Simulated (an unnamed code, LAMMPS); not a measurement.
# Amorphous 64SiO2-25Y2O3-11Al2O3 (mol %) (164 atoms): from LDA to hybrid functionals, part 2 of 3

Wanted: a ladder of functionals for amorphous 64SiO2-25Y2O3-11Al2O3 (mol %) (164 atoms) at one geometry.

unnamed code; Kohn-Sham DFT, PBE, PAW (set soft_2), plane waves.

The cell: 28 Si, 22 Y, 10 Al and 104 O. The quench rate of 1000 K/ps far exceeds what a furnace or splat quench reaches. The starting topology of bonds comes from the classical model. Sampling is at Γ alone, for a cell whose shortest periodic width is 13 Å.

So far. Step 3 (Plane-wave single point): The r.m.s. force component of 0.74 eV/Å and the pressure of 0.72 GPa set the scale for the differences below.

### Step 4. Functional HSE06

HSE06 mixes in a quarter of exact exchange at short range, which counters self-interaction, at a higher cost.

This step: Kohn-Sham DFT, HSE06, PAW (set soft_2), plane waves (unnamed code).

input.yaml

```yaml
crystal:
  lattice:
    - [13.03386, 0.0, 0.0]
    - [0.0, 13.03386, 0.0]
    - [0.0, 0.0, 13.03386]
  atoms:
    [... the 164 atom lines of step 3 ...]
kpoints:
  mp_grid: { grid: [1, 1, 1] }
hamiltonian:
  xc: hse06
scf:
  occupations: { method: fermi_dirac, width: 0.05 }
output:
  forces: true
  stress: true
  populations: true
  dos:
    method: { smearing: { sigma: 0.08 } }
    de: 0.1
    projected: { site_lists: { Al: [Al], O: [O], Si: [Si], "Y": ["Y"] } }
  eigenvalues: true
```

Run with:

```
$ dft run input.yaml --threads 4 --pin off --max-ram 15872MiB --backend cpu --events-out ev --progress --plain --runs-dir out
```

Numbers of over 12 decimals in the logs are rounded to 6 here.

Log:

```text
Warning: output.stress: scf.convergence.dr2_threshold = 1e-7 eV (the SCF's general default) is looser than the 1.6e-9 eV advised for a printed stress (1e-10 eV for each atom of the cell: 164, of which 16 are counted). What an SCF threshold leaves in a stress goes as its square root, and in the free energy as the threshold itself, and one threshold admits the most on a small cell: [...]
Warning: output.stress: scf.exx.energy_threshold = 1e-6 eV is looser than the 1.6e-7 eV advised for a stress under a hybrid functional (1e-8 eV for each atom of the cell: 164, of which 16 are counted). Every SCF of the exchange loop can meet its threshold on dr2 while the loop round them stops early: [...]
[...]
Crystal: 164 atoms, lattice volume = 2214.212 Å³
Basis set: ecut = 420 eV, 43387 PW (Γ), exchange–correlation on 180×180×180 points (8 copies of the dense FFT grid, shifted against one another)
Bands: 668, of which v1, the nominal top of the filled ones, is band 504 counted from 1 (503 counted from 0)
Symmetry: 1 space group operations
[...]
k-points: 1
[...]
SCF iter   1: F=—  HF=-167085.344312 eV  |F-HF|=—  |Δ(HF+E_count)|=         —  Δρ=2.73e-3  dr2=2.22e-1  ethr=1.77e-3  ⟨swp⟩=14.0  Hψ=3421  notcnv=0
[...]
SCF iter   4: F=—  HF=-167085.368390 eV  |F-HF|=—  |Δ(HF+E_count)|=   7.30e-3  Δρ=4.22e-4  dr2=3.17e-3  ethr=6.91e-7  ⟨swp⟩=4.0  Hψ=1535  notcnv=0  defer=15
SCF iter   5: F=-167085.368694 eV  HF=-167085.368626 eV  |F-HF|=6.80e-5  |Δ(HF+E_count)|=   2.36e-4  Δρ=1.28e-4  dr2=2.36e-4  ethr=3.15e-7  ⟨swp⟩=6.0  Hψ=1430  notcnv=0  defer=11
SCF 1 stopped early in 5 iterations: F = -167085.368694 eV  dr2 = 2.36e-4
[...]
Exchange kernel: α = 0.2500, screened, ω = 0.2079 Å⁻¹, Wigner–Seitz truncation, v(0) = 1002.1983 eV·Å³, q-mesh 1×1×1, nearest image of the exchange supercell L = 13.03 Å, pair-density grid 64×64×64, without the augmentation charges, whose exchange is taken in its separable form (sized by the pseudopotential files, [...]
Frozen-core exchange: fock
SCF iter   1: F=—  HF=-167148.444052 eV  |F-HF|=—  |Δ(HF+E_count)|=         —  Δρ=8.07e-3  dr2=1.96e0  ethr=2.35e-7  ⟨swp⟩=14.0  Hψ=4039  notcnv=0
[...]
SCF iter   7: F=—  HF=-167148.139847 eV  |F-HF|=—  |Δ(HF+E_count)|=   2.32e-3  Δρ=9.92e-5  dr2=2.42e-4  ethr=1.20e-7  ⟨swp⟩=4.0  Hψ=1833  notcnv=0
SCF iter   8: F=-167148.139776 eV  HF=-167148.139787 eV  |F-HF|=1.07e-5  |Δ(HF+E_count)|=   5.98e-5  Δρ=3.11e-5  dr2=4.44e-5  ethr=2.11e-8  ⟨swp⟩=4.0  Hψ=1521  notcnv=0
SCF 2 stopped early in 8 iterations: F = -167148.139776 eV  dr2 = 4.44e-5
  Residual-converged pass: ⟨swp⟩=4.0  Hψ=1971  notcnv=0  max |occ|·‖R‖ = 4.3e-6 eV (tolerance 6.7e-6 eV)  dr2=4.49e-5  dr2_onsite=1.09e-6  max |Δocc| = 0.0e0
[...]
hybrid outer 1: dexx = +4.174e-1 eV, tail = 3.59e-4 eV
[...]
Frozen-core exchange: fock
SCF iter   1: F=—  HF=-167148.136748 eV  |F-HF|=—  |Δ(HF+E_count)|=         —  Δρ=6.81e-5  dr2=7.90e-5  ethr=1.78e-7  ⟨swp⟩=20.0  Hψ=2119  notcnv=3
[...]
SCF iter   6: F=—  HF=-167148.136730 eV  |F-HF|=—  |Δ(HF+E_count)|=   1.30e-8  Δρ=8.69e-7  dr2=1.78e-8  ethr=6.04e-12 (applied; sched 3.80e-12)  ⟨swp⟩=6.0  Hψ=1417  notcnv=0  defer=7
SCF iter   7: F=-167148.136730 eV  HF=-167148.136730 eV  |F-HF|=4.66e-10  |Δ(HF+E_count)|=   4.31e-9  Δρ=1.57e-7  dr2=5.49e-10  ethr=6.07e-12 (applied; sched 1.66e-12)  ⟨swp⟩=6.0  Hψ=1214  notcnv=0  defer=6
SCF 3 converged in 7 iterations: F = -167148.136730 eV  dr2 = 5.49e-10
[...]
hybrid outer 2: dexx = +4.757e-6 eV, tail = 3.60e-8 eV, Δε = 2.10e-3 eV (about 2.35e-5 eV left of the loop's levels), ΔF = 8.26e-3 eV/Å (tail 4.46e-4)
hybrid SCF converged: 2 outer / 15 inner (+5 warm-up), last move |dexx| = 4.76e-6 eV, tail = 3.60e-8 eV
Stability not checked: this state was not tested for a lower state beside it, because the functional holds exact exchange (a hybrid, or Hartree-Fock), whose exchange loop this test does not read (fock_operator; see scf.lower_state_search)
Free energy (F): -167148.136730 eV
Frozen-core exchange: fock
[...]
Internal energy: -167148.136730 eV  (E = F + TS)
E sigma→0 (E₀):  -167148.136730 eV
Fermi energy:    7.309902 eV
[...]
Σ components = -167148.136730   (vs F -167148.136730, Δ=0.00e0)
--- Forces (eV/Å), atoms counted from 1 ---
  atom   1  Si    -0.31147764    -0.49248773     0.13638536
  atom   2  Si     0.29472376    -1.16610713     0.28213016
  atom   3  Si     1.00696808    -0.37329591     0.70462428
  atom   4  Si     0.09263125    -0.58416716    -0.13905955
[...]
atom 164  O      0.13270122     0.22985708    -0.20226565
  max |Σ_I F_I| component: 5.95e-4 eV/Å
--- Stress (GPa, compression-positive) ---
       -3.629254      -0.301887      -0.041549
       -0.301888      -2.278505       1.014956
       -0.041544       1.014958      -5.425864
  P = ⅓ Tr σ = -3.7779 GPa (-37.779 kbar)
--- Band table (eV) ---
[...]
--- Löwdin populations: 164 sites ---
  site symbol       q [e]
     0     Si      2.1623
     1     Si      2.2158
     2     Si      2.1533
[...]
163      O      6.8175
  spilling = 0.009028 (of n_electrons = 1008.000000)
```

It took 31 min on 4 threads of Arm Neoverse V1, shared host; peak memory 11 GiB.

The program notes that the exchange threshold is loose for the stress and the SCF threshold is loose for the stress.

Forces differ from the reference by 170 meV/Å r.m.s., 23 % of their size; the pressure by -4.5 GPa and the gap by +1.5 eV. It took 31 min and 20 cycles; the reference's time can't be set against it, since the two runs asked for unlike analyses.

The run gave:

```yaml
free_energy: -167148.1367 eV
free_energy_per_atom: -1019.1960 eV/atom
scf_cycles: 20
pressure: -3.778 GPa
r_m_s_force_component: 0.6712 eV/Å
longest_force: 2.597 eV/Å
fermi_energy: 7.31 eV
spacing_of_highest_filled_and_lowest_empty_level: 4.449 eV
spilling_of_the_projection: 0.009028
```

Length of the force by element and coordination:

```csv
element,coordination,atoms,mean length of the force (eV/Å),spread,least,most
Al,all,10,1.12,0.373,0.533,1.81
O,all,104,0.913,0.462,0.0919,2.60
O,2,35,0.868,0.565,0.0919,2.60
O,3,54,0.981,0.421,0.187,1.97
O,4,15,0.777,0.245,0.282,1.21
Si,all,28,1.38,0.598,0.207,2.42
Y,all,22,1.14,0.556,0.267,2.45
Y,6,14,1.12,0.603,0.267,2.45
Y,7,8,1.16,0.462,0.305,1.99
```

Löwdin charges by element and coordination (they lack the spilled electrons, 0.055 e an atom on average):

```csv
element,coordination,atoms,mean charge (e),spread,least,most
Al,all,10,1.36,0.0365,1.30,1.42
O,all,104,-0.821,0.0297,-0.899,-0.740
O,2,35,-0.837,0.0275,-0.899,-0.790
O,3,54,-0.814,0.0245,-0.877,-0.740
O,4,15,-0.806,0.0351,-0.877,-0.753
Si,all,28,1.78,0.0332,1.70,1.85
Y,all,22,1.42,0.0781,1.19,1.53
Y,6,14,1.42,0.0881,1.19,1.53
Y,7,8,1.41,0.0567,1.30,1.51
```

States in the cell by windows of 1 eV, zero at the Fermi level; the larger projections on atomic orbitals stand beside the total:

```csv
from (eV),to (eV),total,O p,Y d
-14,-13,2.0,1.3,0.0
-13,-12,8.0,5.4,0.1
-12,-11,14.0,9.7,0.1
-11,-10,20.7,14.6,0.3
-10,-9,30.0,22.4,0.5
-9,-8,53.9,41.1,1.9
-8,-7,70.7,56.5,3.1
-7,-6,103.0,87.5,5.3
-6,-5,123.1,109.2,6.7
-5,-4,123.7,114.7,3.9
-4,-3,67.1,63.5,1.5
-3,-2,7.8,7.4,0.2
-2,2,0.0,0.0,0.0
2,3,13.7,1.0,9.6
3,4,45.2,3.6,32.6
4,5,70.4,5.5,48.1
```

The curve was stored every 0.100 eV, coarse against its broadening of 0.08 eV, so these counts are rough.

Between -26 and -14 eV lie 333 more states.

The stored curve holds about 957 of the 1008 electrons; the rest, give or take the few that broadening carries across the Fermi level, lie in deeper levels below its range.

The levels nearest the highest filled one (over half full), pooled over k-points and spins:

```csv
level less the highest filled one (eV),occupation
-1.02,2
-0.895,2
-0.762,2
-0.699,2
-0.216,2
0,2
4.45,0
4.61,0
4.83,0
4.93,0
5.09,0
5.13,0
```

### Step 5. Functional r2SCAN (500 eV)

The meta-GGA r2SCAN uses the kinetic energy density as well as the density and its gradient. Besides, the cutoff goes from 420 to 500 eV.

This step: Kohn-Sham DFT, r2SCAN, PAW (set soft_2), plane waves (unnamed code).

Edit input.yaml of step 4 so:

```diff
@@ -10,3 +10,3 @@
 hamiltonian:
-  xc: hse06
+  xc: r2scan
 scf:
```

Log:

```text
[...]
Crystal: 164 atoms, lattice volume = 2214.212 Å³
Basis set: ecut = 500 eV, 56115 PW (Γ), exchange–correlation on 384×384×384 points (64 copies of the dense FFT grid, shifted against one another)
Bands: 668, of which v1, the nominal top of the filled ones, is band 504 counted from 1 (503 counted from 0)
Symmetry: 1 space group operations
[...]
k-points: 1
[...]
SCF iter   1: F=—  HF=-167593.987927 eV  |F-HF|=—  |Δ(HF+E_count)|=         —  Δρ=9.15e-3  dr2=2.25e0  dr2_τ=1.11e1  ethr=1.77e-3  ⟨swp⟩=6.0  Hψ=2804  notcnv=0  defer=37
[...]
SCF iter   9: F=—  HF=-167598.114807 eV  |F-HF|=—  |Δ(HF+E_count)|=   2.88e-7  Δρ=4.05e-6  dr2=3.53e-7  dr2_τ=4.25e-8  ethr=2.54e-10  ⟨swp⟩=2.0  Hψ=868  notcnv=0  defer=160
SCF iter  10: F=-167598.114807 eV  HF=-167598.114807 eV  |F-HF|=1.65e-8  |Δ(HF+E_count)|=   4.39e-8  Δρ=1.44e-6  dr2=4.50e-8  dr2_τ=5.45e-9  ethr=9.92e-12  ⟨swp⟩=13.0  Hψ=3826  notcnv=0
SCF 1 converged in 10 iterations: F = -167598.114807 eV  dr2 = 4.50e-8
[...]
SCF converged after 10 iterations
Free energy (F): -167598.114807 eV
[...]
Internal energy: -167598.114807 eV  (E = F + TS)
E sigma→0 (E₀):  -167598.114807 eV
Fermi energy:    7.547441 eV
[...]
Σ components = -167598.114807   (vs F -167598.114807, Δ=0.00e0)
--- Forces (eV/Å), atoms counted from 1 ---
  atom   1  Si    -0.29760676    -0.49070063     0.15677707
  atom   2  Si     0.24886583    -1.10123330     0.23706569
  atom   3  Si     0.96908350    -0.36776145     0.68513839
  atom   4  Si     0.08136525    -0.57511632    -0.16377598
[...]
atom 164  O      0.17391223     0.25355233    -0.16531882
  max |Σ_I F_I| component: 2.74e-4 eV/Å
--- Stress (GPa, compression-positive) ---
       -3.307065      -0.297148      -0.119395
       -0.297176      -1.949381       1.024234
       -0.119390       1.024234      -5.068772
  P = ⅓ Tr σ = -3.4417 GPa (-34.417 kbar)
--- Band table (eV) ---
[...]
--- Löwdin populations: 164 sites ---
  site symbol       q [e]
     0     Si      2.1566
     1     Si      2.2121
     2     Si      2.1486
[...]
163      O      6.8152
  spilling = 0.008780 (of n_electrons = 1008.000000)
```

Run time: 2.8 min. Hardware: 4 threads; peak memory 6.9 GiB; 11 min of CPU time.

Forces differ from the reference by 149 meV/Å r.m.s., 20 % of their size; the pressure by -4.2 GPa and the gap by +0.47 eV. It took 2.8 min and 10 cycles; the reference's time can't be set against it, since the two runs asked for unlike analyses.

### Step 6. Functional LDA

LDA has no gradient correction and tends to overbind.

This step: Kohn-Sham DFT, LDA, PAW (set soft_2), plane waves (unnamed code).

Edit input.yaml of step 5 so:

```diff
@@ -10,3 +10,3 @@
 hamiltonian:
-  xc: r2scan
+  xc: lda
 scf:
```

Log:

```text
[...]
Crystal: 164 atoms, lattice volume = 2214.212 Å³
Basis set: ecut = 420 eV, 43387 PW (Γ)
Bands: 668, of which v1, the nominal top of the filled ones, is band 504 counted from 1 (503 counted from 0)
Symmetry: 1 space group operations
[...]
k-points: 1
[...]
SCF iter   1: F=—  HF=-162553.654710 eV  |F-HF|=—  |Δ(HF+E_count)|=         —  Δρ=1.44e-2  dr2=4.45e0  ethr=1.77e-3  ⟨swp⟩=6.0  Hψ=2778  notcnv=0  defer=30
[...]
SCF iter  10: F=—  HF=-162552.431912 eV  |F-HF|=—  |Δ(HF+E_count)|=   1.91e-7  Δρ=2.60e-6  dr2=1.57e-7  ethr=8.20e-11  ⟨swp⟩=2.0  Hψ=865  notcnv=0  defer=157
SCF iter  11: F=-162552.431912 eV  HF=-162552.431912 eV  |F-HF|=8.79e-9  |Δ(HF+E_count)|=   1.97e-8  Δρ=1.26e-6  dr2=3.92e-8  ethr=9.92e-12  ⟨swp⟩=13.0  Hψ=3458  notcnv=0
SCF 1 converged in 11 iterations: F = -162552.431912 eV  dr2 = 3.92e-8
[...]
SCF converged after 11 iterations
Free energy (F): -162552.431912 eV
[...]
Internal energy: -162552.431912 eV  (E = F + TS)
E sigma→0 (E₀):  -162552.431912 eV
Fermi energy:    7.178642 eV
[...]
Σ components = -162552.431912   (vs F -162552.431912, Δ=0.00e0)
--- Forces (eV/Å), atoms counted from 1 ---
  atom   1  Si    -0.24958684    -0.44432693     0.15479738
  atom   2  Si     0.23926757    -1.05203278     0.19028591
  atom   3  Si     0.89881524    -0.32625446     0.66942497
  atom   4  Si     0.06789835    -0.53551196    -0.17259540
[...]
atom 164  O      0.16564412     0.28999797    -0.35620656
  max |Σ_I F_I| component: 1.68e-4 eV/Å
--- Stress (GPa, compression-positive) ---
       -6.847576      -0.355878      -0.004147
       -0.355878      -5.704152       0.923271
       -0.004147       0.923271      -8.569841
  P = ⅓ Tr σ = -7.0405 GPa (-70.405 kbar)
--- Band table (eV) ---
[...]
--- Löwdin populations: 164 sites ---
  site symbol       q [e]
     0     Si      2.2700
     1     Si      2.3215
     2     Si      2.2624
[...]
163      O      6.7507
  spilling = 0.008892 (of n_electrons = 1008.000000)
```

Elapsed: 93 s, on 4 threads; peak memory 3.5 GiB; 6.1 min of CPU time.

Forces differ from the reference by 137 meV/Å r.m.s., 18 % of their size; the pressure by -7.8 GPa and the gap by -0.14 eV.

### Step 7. Functional PBEsol

PBEsol restores the gradient expansion of exchange for slowly varying densities and usually gives shorter bonds in solids than PBE.

This step: Kohn-Sham DFT, PBEsol, PAW (set soft_2), plane waves (unnamed code).

Edit input.yaml of step 6 so:

```diff
@@ -10,3 +10,3 @@
 hamiltonian:
-  xc: lda
+  xc: pbesol
 scf:
```

Log:

```text
[...]
Crystal: 164 atoms, lattice volume = 2214.212 Å³
Basis set: ecut = 420 eV, 43387 PW (Γ), exchange–correlation on 180×180×180 points (8 copies of the dense FFT grid, shifted against one another)
Bands: 668, of which v1, the nominal top of the filled ones, is band 504 counted from 1 (503 counted from 0)
Symmetry: 1 space group operations
[...]
k-points: 1
[...]
SCF iter   1: F=—  HF=-164692.575180 eV  |F-HF|=—  |Δ(HF+E_count)|=         —  Δρ=1.27e-2  dr2=3.02e0  ethr=1.77e-3  ⟨swp⟩=6.0  Hψ=2778  notcnv=0  defer=25
[...]
SCF iter  10: F=—  HF=-164691.769714 eV  |F-HF|=—  |Δ(HF+E_count)|=   4.68e-7  Δρ=2.90e-6  dr2=1.74e-7  ethr=9.92e-12  ⟨swp⟩=13.0  Hψ=3847  notcnv=0
SCF iter  11: F=-164691.769714 eV  HF=-164691.769714 eV  |F-HF|=2.31e-8  |Δ(HF+E_count)|=   5.36e-8  Δρ=9.98e-7  dr2=2.59e-8  ethr=9.92e-12  ⟨swp⟩=4.0  Hψ=1907  notcnv=0
SCF 1 converged in 11 iterations: F = -164691.769714 eV  dr2 = 2.59e-8
[...]
SCF converged after 11 iterations
Free energy (F): -164691.769714 eV
[...]
Internal energy: -164691.769714 eV  (E = F + TS)
E sigma→0 (E₀):  -164691.769714 eV
Fermi energy:    7.480487 eV
[...]
Σ components = -164691.769714   (vs F -164691.769714, Δ=0.00e0)
--- Forces (eV/Å), atoms counted from 1 ---
  atom   1  Si    -0.22186907    -0.43320362     0.15337615
  atom   2  Si     0.22099808    -1.05149207     0.10656703
  atom   3  Si     0.91307575    -0.29297162     0.69830796
  atom   4  Si     0.08266855    -0.54180098    -0.15044787
[...]
atom 164  O      0.16025358     0.44613298    -0.36185825
  max |Σ_I F_I| component: 4.05e-5 eV/Å
--- Stress (GPa, compression-positive) ---
       -2.655382      -0.399515      -0.092553
       -0.399516      -1.525224       0.968364
       -0.092549       0.968366      -4.356986
  P = ⅓ Tr σ = -2.8459 GPa (-28.459 kbar)
--- Band table (eV) ---
[...]
--- Löwdin populations: 164 sites ---
  site symbol       q [e]
     0     Si      2.2510
     1     Si      2.3059
     2     Si      2.2435
[...]
163      O      6.7616
  spilling = 0.008860 (of n_electrons = 1008.000000)
```

Elapsed: 98 s, on 4 threads; peak memory 3.8 GiB.

Forces differ from the reference by 49 meV/Å r.m.s., 6.6 % of their size; the pressure by -3.6 GPa and the gap by -0.061 eV.

### Step 8. A changed input

A doubtful change is made on purpose, to see how the program answers.

This step: Kohn-Sham DFT, PBE, PAW (set soft_2), plane waves (unnamed code).

input.yaml, the sections that differ from step 7:

```yaml
hamiltonian:
  xc: pbe
scf:
  occupations: { method: fermi_dirac, width: 0.05 }
  max_iter: 60
output:
  forces: true
total_charge: -6
# crystal, kpoints: as in step 7
```

Log:

```text
[...]
Crystal: 164 atoms, lattice volume = 2214.212 Å³
Basis set: ecut = 420 eV, 43387 PW (Γ), exchange–correlation on 180×180×180 points (8 copies of the dense FFT grid, shifted against one another)
Bands: 671, of which v1, the nominal top of the filled ones, is band 507 counted from 1 (506 counted from 0)
Symmetry: 1 space group operations
[...]
k-points: 1
[...]
SCF iter   1: F=—  HF=-167030.818644 eV  |F-HF|=—  |Δ(HF+E_count)|=         —  Δρ=1.65e-2  dr2=1.00e1  ethr=1.77e-3  ⟨swp⟩=6.0  Hψ=2810  notcnv=0  defer=29
[...]
SCF iter   3: F=—  HF=-167028.899065 eV  |F-HF|=—  |Δ(HF+E_count)|=    2.07e0  Δρ=4.04e-3  dr2=9.43e-1  ethr=7.98e-4  ⟨swp⟩=2.0  Hψ=1129  notcnv=0  defer=94
automatic band count: iteration 3 solves 658 bands in place of 671: the levels show a gap, and the empty bands left out lie too high to hold charge; the band table lists the bands solved (type scf.n_extra_bands for more)
SCF iter   4: F=—  HF=-167028.897106 eV  |F-HF|=—  |Δ(HF+E_count)|=   1.96e-3  Δρ=2.97e-3  dr2=4.34e-1  ethr=9.30e-5  ⟨swp⟩=4.0  Hψ=1163  notcnv=0  defer=107
[...]
SCF iter  16: F=-167028.857554 eV  HF=-167028.857555 eV  |F-HF|=3.81e-7  |Δ(HF+E_count)|=   1.37e-7  Δρ=4.35e-6  dr2=5.77e-7  ethr=9.86e-11  ⟨swp⟩=4.0  Hψ=1678  notcnv=0
SCF 1 converged in 16 iterations: F = -167028.857554 eV  dr2 = 5.77e-7
[...]
SCF converged after 16 iterations
Free energy (F): -167028.857554 eV
[...]
Internal energy: -167028.611756 eV  (E = F + TS)
E sigma→0 (E₀):  -167028.734655 eV
Entropy (-TS):   -0.245798 eV (-1.499 meV/atom)
Fermi energy:    9.818123 eV
[...]
--- Forces (eV/Å), atoms counted from 1 ---
  atom   1  Si    -0.16962693    -0.18304694     0.26053154
  atom   2  Si     0.15947670    -1.50913545    -0.02213295
  atom   3  Si     0.58937913    -0.09965479     0.76882267
  atom   4  Si     0.44172979    -0.62506625     0.12053377
  atom   5  Si    -0.22964428    -0.58412027     0.53776818
  atom   6  Si    -0.56539155    -0.40887707    -0.31497202
  atom   7  Si     1.57671588     0.74780775     0.95933241
  atom   8  Si    -0.82844366     1.13770328    -0.74419024
  atom   9  Si    -0.47065676    -0.40851196     0.08954678
  atom  10  Si     0.27020114    -0.72556571     0.35784722
  atom  11  Si    -0.91071218    -1.32026931     0.65652245
  atom  12  Si     1.41648478    -0.14380783    -2.08807583
  atom  13  Si     0.24151255    -0.46731567    -1.48858407
  atom  14  Si    -0.42460881     1.33286266     0.30377072
[...]
atom 163  O     -0.50775616    -0.54445928    -0.96295963
  atom 164  O      0.09047310     0.33902956    -0.05867243
  max |Σ_I F_I| component: 8.51e-5 eV/Å
```

It took 82 s on 4 threads; peak memory 3.7 GiB.

The SCF closed, but on a changed input, so its numbers are not taken as the system's.

The change made on purpose: total_charge = -6.

Against the plane-wave single point:

| Quantity | Value |
| --- | --- |
| r.m.s. difference of force components | 295.9 meV/Å |
| longest difference of force vectors | 1325 meV/Å |
| force difference over r.m.s. force | 39.84 % |

### Step 9. Cost against change

Differences are against the plane-wave reference (Kohn-Sham DFT, PBE, PAW (set soft_2), plane waves), whose r.m.s. force component is 0.743 eV/Å. Times are for 4 threads of Arm Neoverse V1, shared host. The reference's time includes grids, which some other runs skip.

```csv
run,"Δ force, r.m.s. (meV/Å)",share of r.m.s. force (%),Δ pressure (GPa),Δ gap (eV),cycles,time,host memory (GiB)
reference,-,-,-,-,10,99 s,3.8
functional HSE06,170,22.9,-4.50,1.55,20,31 min,11
functional r2SCAN (500 eV),149,20.0,-4.16,0.469,10,2.8 min,6.9
functional LDA,137,18.5,-7.76,-0.138,11,93 s,3.5
functional PBEsol,48.7,6.55,-3.56,-0.0615,11,98 s,3.8
```

(Continued in part 3 of 3.)

[Logs are printed without paths, hosts, clocks, repeated set-up lines and the standing remarks that a program may print on its own settings, such as how far it seeks lower states.]

[Hosts, paths, dates, database ids (printed as entryN), source tags and the programs' standing remarks are cut or masked in the printed files.]
